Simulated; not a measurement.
## LiRuSe2 in the alpha-NaFeO2 structure: does it carry moments?

Aim: find out whether LiRuSe2 in the alpha-NaFeO2 structure keeps magnetic moments.

Program: an electronic-structure code. Level of theory: PBEsol with U = 1.6 eV on Ru d, ortho-atomic projectors; plane waves, U on orthogonalised atomic orbitals unless named otherwise, collinear spin, no spin–orbit coupling. Results are calculated unless marked as measured.

Report form: the programs' logs are mostly left out.

### Step 1. Set-up

It takes space group R-3m (No. 166, trigonal). Conventional cell: a = 3.688 Å, b = 3.688 Å, c = 16.756 Å, α = 90.00°, β = 90.00°, γ = 120.00°. Nearest to Li lie 6 Se at 2.62 Å. Nearest to Ru lie 6 Se at 2.48 Å. Nearest to Se lie 3 Ru at 2.48 Å and 3 Li at 2.62 Å. alpha-NaFeO2 prototype, lattice guessed from radii. Farther neighbours and most contacts between anions are not listed.

This cell was built for the study (alpha-NaFeO2 prototype, lattice guessed from radii), not taken from an experiment; the compound need not form in this structure.

The cell was relaxed beforehand under PBEsol with U = 2 eV on Ru d, ortho-atomic projectors, D3(BJ) dispersion, from parallel moments.

### Step 2. Probe run

One run in the crystal's own cell, under PBEsol with U = 1.6 eV on Ru d, ortho-atomic projectors, shows which elements keep a moment. Transition or f elements with 0.3 μB or more enter the spin model; moments induced on other atoms do not.

The input, input.yaml:

```yaml
crystal:
  lattice:
    - [1.844161885, 1.064742611, 5.58546197]
    - [-1.844161885, 1.064742611, 5.58546197]
    - [0.0, -2.129439472, 5.58547069]
  atoms:
    - { symbol: Li, position: [0.0, 0.0, 0.0] }
    - { symbol: Ru, position: [0.5, 0.5, 0.5], spin: 2.0 }
    - { symbol: Se, position: [0.242258684, 0.242258684, 0.242258684] }
    - { symbol: Se, position: [0.757741316, 0.757741316, 0.757741316] }
magnetization:
  spin_polarized: true
kpoints:
  mp_grid: { grid: [8, 8, 8] }
hamiltonian:
  xc: pbesol
  hubbard:
    sites: [{ species: Ru, l: d, u_eff: 1.6 }]
    projectors: ortho-atomic
scf:
  occupations: { method: fermi_dirac, width: 0.05 }
output:
  eigenvalues: true
```

Run with:

```sh
$ dft run input.yaml --threads 4 --pin off --max-ram 8192MiB --backend cpu --events-out ev --progress --plain --runs-dir out
```

Wall time 6.5 s (4 threads of Arm Neoverse V2, shared host); peak memory 0.54 GiB; 24 s of CPU time.

No atom keeps a moment above 0.05 μB.

The run ends non-magnetic; no element reaches 0.3 μB.

### Step 3. Parallel start

The parallel start is run again with a narrower occupation width, which is kinder to small moments.

input.yaml: that of step 2 with these lines changed.

```diff
@@ -20,3 +20,3 @@
 scf:
-  occupations: { method: fermi_dirac, width: 0.05 }
+  occupations: { method: fermi_dirac, width: 0.04 }
 output:
```

Run time: 6.5 s. Hardware: 4 threads; peak memory 0.54 GiB; 24 s of CPU time.

No atom keeps a moment above 0.05 μB.

The run ends non-magnetic.

### Step 4. Compensated q=(0,1/2,1/2) +− start

Some crystals lose a parallel moment but keep an opposed one, so this pattern is tried.

input.yaml, the sections that differ from step 3:

```yaml
crystal:
  lattice:
    - [1.844161885, 1.064742611, 5.58546197]
    - [-3.68832377, 2.129485222, 11.17092394]
    - [-1.844161885, -1.064696861, 11.17093266]
  atoms:
    - { symbol: Li, position: [0.0, 0.0, 0.0] }
    - { symbol: Li, position: [0.0, 0.5, 0.0] }
    - { symbol: Ru, position: [0.5, 0.0, 0.5], spin: 2.0 }
    - { symbol: Ru, position: [0.5, 0.5, 0.5], spin: -2.0 }
    - { symbol: Se, position: [0.242258684, 0.0, 0.242258684] }
    - { symbol: Se, position: [0.242258684, 0.5, 0.242258684] }
    - { symbol: Se, position: [0.757741316, 0.0, 0.757741316] }
    - { symbol: Se, position: [0.757741316, 0.5, 0.757741316] }
output:
  eigenvalues: true
  write_density: true
  write_potential: true
  elf: true
  volumetric_format: npy
# magnetization, kpoints, hamiltonian, scf: as in step 3
```

Elapsed: 1.7 min, on 4 threads; peak memory 3 GiB.

No atom keeps a moment above 0.05 μB.

The run ends non-magnetic.

### Step 5. Compensated q=(0,0,1/2) +− start

This run holds the same structure in another cell (b 11.955 → 5.978 Å, c 11.372 → 11.955 Å, α 18.0 → 35.9°, β 31.7 → 35.9°).

input.yaml, the sections that differ from step 4:

```yaml
crystal:
  lattice:
    - [1.844161885, 1.064742611, 5.58546197]
    - [-1.844161885, 1.064742611, 5.58546197]
    - [0.0, -4.258878944, 11.17094138]
  atoms:
    - { symbol: Li, position: [0.0, 0.0, 0.0] }
    - { symbol: Li, position: [0.0, 0.0, 0.5] }
    - { symbol: Ru, position: [0.5, 0.5, 0.25], spin: 2.0 }
    - { symbol: Ru, position: [0.5, 0.5, 0.75], spin: -2.0 }
    - { symbol: Se, position: [0.242258684, 0.242258684, 0.121129342] }
    - { symbol: Se, position: [0.242258684, 0.242258684, 0.621129342] }
    - { symbol: Se, position: [0.757741316, 0.757741316, 0.378870658] }
    - { symbol: Se, position: [0.757741316, 0.757741316, 0.878870658] }
kpoints:
  mp_grid: { grid: [8, 8, 4] }
output:
  eigenvalues: true
# magnetization, hamiltonian, scf: as in step 4
```

The job ended after 48 s (4 threads; peak memory 1.7 GiB).

No atom keeps a moment above 0.05 μB.

The run ends non-magnetic.

### Step 6. Outcome

```yaml
start_parallel: non-magnetic
start_compensated_q_0_1_over_2_1_over_2: non-magnetic
start_compensated_q_0_0_1_over_2: non-magnetic
```

What this shows: LiRuSe2 in the alpha-NaFeO2 structure keeps no moment at this level from any start that finished. The cell was built from a prototype and relaxed; a distortion that needs a larger cell, or another structure that the compound may prefer, is not captured.

[Logs and program files are shortened in this print: banners, set-up blocks, solver, clock and traceback lines can be left out without a mark of their own.]

[Logs are printed without paths, hosts, clocks, repeated set-up lines and the standing remarks that a program may print on its own settings, such as how far it seeks lower states.]

[Hosts, paths, dates, database ids (printed as entryN), source tags and the programs' standing remarks are cut or masked in the printed files.]

[Where a cell is said to come from a database of computed structures, the database is the Materials Project.]
